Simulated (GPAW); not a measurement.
# Collinear magnetic orders of Fe2 V8 Fe2 110 with GPAW, part 2 of 2

Aim: find out whether Fe2 V8 Fe2 110 carries moments, and which collinear order costs least.

GPAW 26.7.0; PBE; plane waves with GPAW's PAW setups, scalar-relativistic.

So far. Step 2 (Run 1 (ferro ++++)): After 100 cycles the largest moment stands at 2.72 μB.

### 3. Order 2, typed as antiferro ++--

An opposed order shows whether the pairs that it reverses prefer unlike signs.

order2.py reads:

```python
import json
import numpy as np
from ase import Atoms
from ase.parallel import paropen, parprint
from gpaw import GPAW

atoms = Atoms(['Fe', 'Fe', 'V', 'V', 'V', 'V', 'V', 'V', 'V', 'V', 'Fe', 'Fe'],
    cell=[[1.512, -2.138291, 0.0],
         [1.512, 2.138291, 0.0],
         [0.0, 0.0, 34.585164]],
    scaled_positions=[[0.0, 0.0, 0.173485],
         [0.5, 0.5, 0.22625],
         [0.0, 0.0, 0.283553],
         [0.5, 0.5, 0.345395],
         [0.0, 0.0, 0.407237],
         [0.5, 0.5, 0.469079],
         [0.0, 0.0, 0.530921],
         [0.5, 0.5, 0.592763],
         [0.0, 0.0, 0.654605],
         [0.5, 0.5, 0.716447],
         [0.0, 0.0, 0.77375],
         [0.5, 0.5, 0.826515]],
    pbc=True,
    magmoms=[2.6, 2.6, 0.0, 0.0, 0.0, 0.0, 0.0, 0.0, 0.0, 0.0, -2.6, -2.6])
atoms.calc = GPAW(mode={'name': 'pw', 'ecut': 450},
    xc='PBE',
    kpts={'size': (20, 20, 1), 'gamma': True},
    occupations={'name': 'fermi-dirac', 'width': 0.05},
    convergence={'density': 1e-05, 'energy': 1e-05},
    maxiter=200,
    mixer={'name': 'pulay', 'beta': 0.03, 'nmaxold': 8, 'weight': 100},
    symmetry={'tolerance': 1e-4},
    txt='order2.txt')
e = atoms.get_potential_energy(force_consistent=True)
res = {'free_energy': e, 'energy_sigma0': atoms.get_potential_energy(), 'fermi_energy': atoms.calc.get_fermi_level()}
res['moments'] = atoms.get_magnetic_moments().tolist()
res['total'] = atoms.get_magnetic_moment()
parprint('site moments (muB):', np.round(res['moments'], 3))
parprint(f"total moment: {res['total']:.3f} muB")
parprint(f'free energy: {e:.6f} eV')
atoms.calc.write('order2.gpw')
with paropen('results.json', 'w') as f:
    json.dump(res, f)
```

Started as:

```
$ OMP_NUM_THREADS=1 mpirun -n 8 gpaw python order2.py > order2.log
```

Numbers of over 12 decimals in the logs are rounded to 6 here.

The program printed:

```text
site moments (muB): [ 2.721  2.085 -0.366 -0.05  -0.011 -0.008  0.008  0.011  0.05   0.366
 -2.085 -2.721]
total moment: 0.000 muB
free energy: -102.251663 eV

--- order2.txt ---
Input parameters:
  mode=PW(ecut=450),
  convergence={'density': 1e-05, 'energy': 1e-05},
  kpts=MonkhorstPack(size=(20, 20, 1), gamma=True),
  maxiter=200,
  mixer=Pulay(name='pulay', nmaxold=8, beta=0.03, weight=100, sigma=0.015, g_ss=None),
  occupations=Occupations(name='fermi-dirac', width=0.05),
  symmetry=Symmetry(tolerance=0.0001),
  xc=XC(name='PBE')

Diagonalizing LCAO Hamiltonian
Converting LCAO to pw mode

           Fe

       Fe

           V

       V

           V

       V

           V

       V

           V

       V

           Fe

       Fe

Atoms  # Å, Bohr magnetons
|    | symbol |        x |        y |         z |    initial magnetic moments |
|----|--------|----------|----------|-----------|-----------------------------|
|  0 |     Fe | 0.000000 | 0.000000 |  6.000007 | ( 0.0000,  0.0000,  2.6000) |
|  1 |     Fe | 1.512000 | 0.000000 |  7.824893 | ( 0.0000,  0.0000,  2.6000) |
|  2 |      V | 0.000000 | 0.000000 |  9.806727 | ( 0.0000,  0.0000,  0.0000) |
|  3 |      V | 1.512000 | 0.000000 | 11.945543 | ( 0.0000,  0.0000,  0.0000) |
|  4 |      V | 0.000000 | 0.000000 | 14.084358 | ( 0.0000,  0.0000,  0.0000) |
|  5 |      V | 1.512000 | 0.000000 | 16.223174 | ( 0.0000,  0.0000,  0.0000) |
|  6 |      V | 0.000000 | 0.000000 | 18.361990 | ( 0.0000,  0.0000,  0.0000) |
|  7 |      V | 1.512000 | 0.000000 | 20.500806 | ( 0.0000,  0.0000,  0.0000) |
|  8 |      V | 0.000000 | 0.000000 | 22.639621 | ( 0.0000,  0.0000,  0.0000) |
|  9 |      V | 1.512000 | 0.000000 | 24.778437 | ( 0.0000,  0.0000,  0.0000) |
| 10 |     Fe | 0.000000 | 0.000000 | 26.760271 | ( 0.0000,  0.0000, -2.6000) |
| 11 |     Fe | 1.512000 | 0.000000 | 28.585157 | ( 0.0000,  0.0000, -2.6000) |

Unit cell  # Å
| periodic |        x |         y |         z |   lengths |     angles |
|----------|----------|-----------|-----------|-----------|------------|
|      yes | 1.512000 | -2.138291 |  0.000000 |  2.618861 |  90.000000 |
|      yes | 1.512000 |  2.138291 |  0.000000 |  2.618861 |  90.000000 |
|      yes | 0.000000 |  0.000000 | 34.585164 | 34.585164 | 109.471223 |

Number of symmetries: 4

BZ-sampling:
  Number of BZ points: 400
  Number of IBZ points: 111

  Monkhorst-Pack size: [20, 20, 1]
  Monkhorst-Pack shift: [0.025, 0.025, 0.0]

Plane wave coefficients: 4941
Cutoff: 450.000000 eV

Spin-components: 2 (collinear spins)
Bands:           86
Projectors:      72
Spin-degeneracy: 1
Datatype:        complex128

Parallelization:
  kpt:    8
  domain: 1
  band:   1

Density:
  Valence electrons: 136.0
  Components: 2
  Grid points: [ 14  14 175]
  Charge: 0.0  # |e|

Potential:
  Grid points: [ 14  14 175]

[... setups left out ...]
Reference energy: -345041.782897  # eV

eigensolver:
  PPCG
  Converge bands: occupied
  niter=2

density mixing:
  Pulay-Mixer
  Linear mixing parameters: 0.03
  Old densities: 8
  Fourier metric: weight=100, sigma=0.015

occupation numbers:
  Fermi-Dirac:
    width: 0.0500  # eV

poisson solver:
  ecut: 3600.000000  # eV

xc functional:
  name: PBE with 2 nearest neighbor stencil

convergence criteria:
- Maximum integral of absolute [dens]ity change: 1e-05 electrons / valence electron
- Maximum [total energy] change in last 3 cyles: 1e-05 eV / valence electron
- Maximum integral of absolute [eigenst]ate change: 4e-08 eV^2 / valence electron
maximum number of iterations: 200

SCF iterations
|iter     |      energy | eigst |  dens |  magmom |
|---------|-------------|-------|-------|---------|
|iter:   1|       0s | -134.418793 | +0.74 |       |  +0.0000|
|iter:   2|      11s | -650.523301 | +2.62 | -0.60 |  -0.0000|
|iter:   3|      23s | -247.269556 | +1.75 | -0.38 |  +0.0000|
|iter:   4|      35s | -122.556027 | +1.27 | -0.42 |  +0.0000|
|iter:   5|      46s | -116.715130 | +0.81 | -0.68 |  +0.0000|
|iter:   6|      58s | -156.018567 | +1.02 | -0.80 |  +0.0000|
|iter:   7|      69s | -141.036075 | +0.41 | -0.55 |  -0.0000|
|iter:   8|      81s | -142.613978 | -0.47 | -0.57 |  -0.0000|
|iter:   9|      92s | -149.572911 | -0.74 | -0.57 |  -0.0000|
|iter:  10|     104s | -610.249487 | +1.84 | -0.55 |  +0.0000|
[... 94 iterations left out ...]
|iter: 105|    1172s | -102.178240c| -8.05c| -4.73 |  +0.0000|
|iter: 106|    1178s | -102.178240c| -8.11c| -4.74 |  +0.0000|
|iter: 107|    1183s | -102.178240c| -8.15c| -4.74 |  +0.0000|
|iter: 108|    1189s | -102.178241c| -8.13c| -4.75 |  +0.0000|
|iter: 109|    1195s | -102.178241c| -7.97c| -4.78 |  +0.0000|
|iter: 110|    1200s | -102.178241c| -8.08c| -4.80 |  +0.0000|
|iter: 111|    1206s | -102.178241c| -8.06c| -4.85 |  +0.0000|
|iter: 112|    1211s | -102.178240c| -8.26c| -4.88 |  +0.0000|
|iter: 113|    1217s | -102.178239c| -7.99c| -4.94 |  +0.0000|
|iter: 114|    1222s | -102.178239c| -8.19c| -5.02c|  +0.0000|

Converged in 114 steps
Energy contributions relative to reference atoms: (reference = -345041.782897)

Energy contributions:
  Kinetic:          -0.476722
  Coulomb:          -4.286988
  Zero:              1.734565
  External:          0.000000
  Xc:              -99.075668
  Entropy:          -0.146849
  Spinorbit:         0.000000
  ----------------------------
  Free energy:    -102.251663
  Extrapolated:   -102.178239

dipole moment: (-44.056096, -0.000000, -0.000672)  # |e|*Ang

Total magnetic moment: (0.000000, 0.000000, 0.000021)

Local magnetic moments
|        x |        y |         z |
|----------|----------|-----------|
| 0.000000 | 0.000000 |  2.720586 |  # Fe   0
| 0.000000 | 0.000000 |  2.084801 |  # Fe   1
| 0.000000 | 0.000000 | -0.365569 |  # V    2
| 0.000000 | 0.000000 | -0.050098 |  # V    3
| 0.000000 | 0.000000 | -0.010626 |  # V    4
| 0.000000 | 0.000000 | -0.008440 |  # V    5
| 0.000000 | 0.000000 |  0.008438 |  # V    6
| 0.000000 | 0.000000 |  0.010618 |  # V    7
| 0.000000 | 0.000000 |  0.050122 |  # V    8
| 0.000000 | 0.000000 |  0.365582 |  # V    9
| 0.000000 | 0.000000 | -2.084813 |  # Fe  10
| 0.000000 | 0.000000 | -2.720586 |  # Fe  11

Fermi level: 5.372
Eigenvalues  # (at kpt = [-0.000, -0.000, 0.000])
| band index |      eig [eV] | occ [0-1] |      eig [eV] | occ [0-1] |
|------------|---------------|-----------|---------------|-----------|
|          0 |       -58.674 |     1.000 |       -58.674 |     1.000 |
|        ... |               |           |               |           |
|         57 |         4.817 |     1.000 |         4.817 |     1.000 |
|         58 |         4.822 |     1.000 |         4.822 |     1.000 |
|         59 |         4.827 |     1.000 |         4.827 |     1.000 |
|         60 |         5.056 |     0.998 |         5.056 |     0.998 |
|         61 |         5.179 |     0.979 |         5.179 |     0.979 |
|         62 |         5.277 |     0.870 |         5.277 |     0.870 |
|         63 |         5.281 |     0.862 |         5.281 |     0.862 |
|         64 |         5.353 |     0.594 |         5.353 |     0.594 |
|         65 |         5.420 |     0.278 |         5.420 |     0.278 |
|         66 |         5.452 |     0.168 |         5.452 |     0.168 |
|         67 |         5.578 |     0.016 |         5.578 |     0.016 |
|         68 |         5.591 |     0.013 |         5.591 |     0.013 |
|         69 |         5.702 |     0.001 |         5.702 |     0.001 |
|         70 |         5.732 |     0.001 |         5.732 |     0.001 |
|         71 |         5.756 |     0.000 |         5.756 |     0.000 |
|         72 |         5.834 |     0.000 |         5.834 |     0.000 |
|        ... |               |           |               |           |
|         85 |         7.400 |     0.000 |         7.401 |     0.000 |

No gap
No difference between direct/indirect transitions
```

The job ended after 21 min (8 MPI ranks of Intel Xeon 6975P-C (Granite Rapids), shared host; peak memory 3.7 GiB; 2.8 h of CPU time).

Spin moment in the augmentation sphere by atom:

```
atom  spin moment in the augmentation sphere (μB)
 Fe1                                         2.72
 Fe2                                         2.08
  V3                                        -0.37
  V4                                        -0.05
  V5                                        -0.01
  V6                                        -0.01
  V7                                         0.01
  V8                                         0.01
  V9                                         0.05
 V10                                         0.37
Fe11                                        -2.08
Fe12                                        -2.72
```

Read from the output:

* magnetization: 0 μB
* final state: antiferromagnetic

It lies level with the first start, and its largest moment is 2.72 μB against 2.72 μB.

### 4. Ranking

These are free energies at a smearing of 0.05 eV, so its entropy term is in the differences. They are divided by the number of seeded atoms, so that cells of unlike size compare.

Orders:

```
         start        final state  typed order kept  energy over the lowest (meV a seeded atom)  largest site moment (μB)  net moment (μB a primitive cell)  mesh matched  CPU time (s)
    ferro ++++      ferrimagnetic               yes                                           0                     2.721                             8.702           yes          9677
antiferro ++--  antiferromagnetic               yes                                     0.03045                     2.721                                 0           yes          9979
```

### 5. What came out

```
lowest state found  : ferrimagnetic (typed ferro ++++)
largest site moment : 2.72 μB
next state          : antiferromagnetic, 0.0305 meV a seeded atom higher
```

What this shows: The lowest state found is ferrimagnetic, reached from the start ferro ++++, with moments up to 2.72 μB. The two lowest states lie so close that the mesh, the functional or spin–orbit coupling could swap them. Only 2 starts are shown; other collinear patterns, canted and longer-period orders are not.

[Logs and program files are shortened in this print: banners, set-up blocks, solver, clock and traceback lines can be left out without a mark of their own.]

[Logs are printed without paths, hosts, clocks, repeated set-up lines and the standing remarks that a program may print on its own settings, such as how far it seeks lower states.]

[Hosts, paths, dates, database ids (printed as entryN), source tags and the programs' standing remarks are cut or masked in the printed files.]

[Where a cell is said to come from a database of computed structures, the database is the Materials Project.]
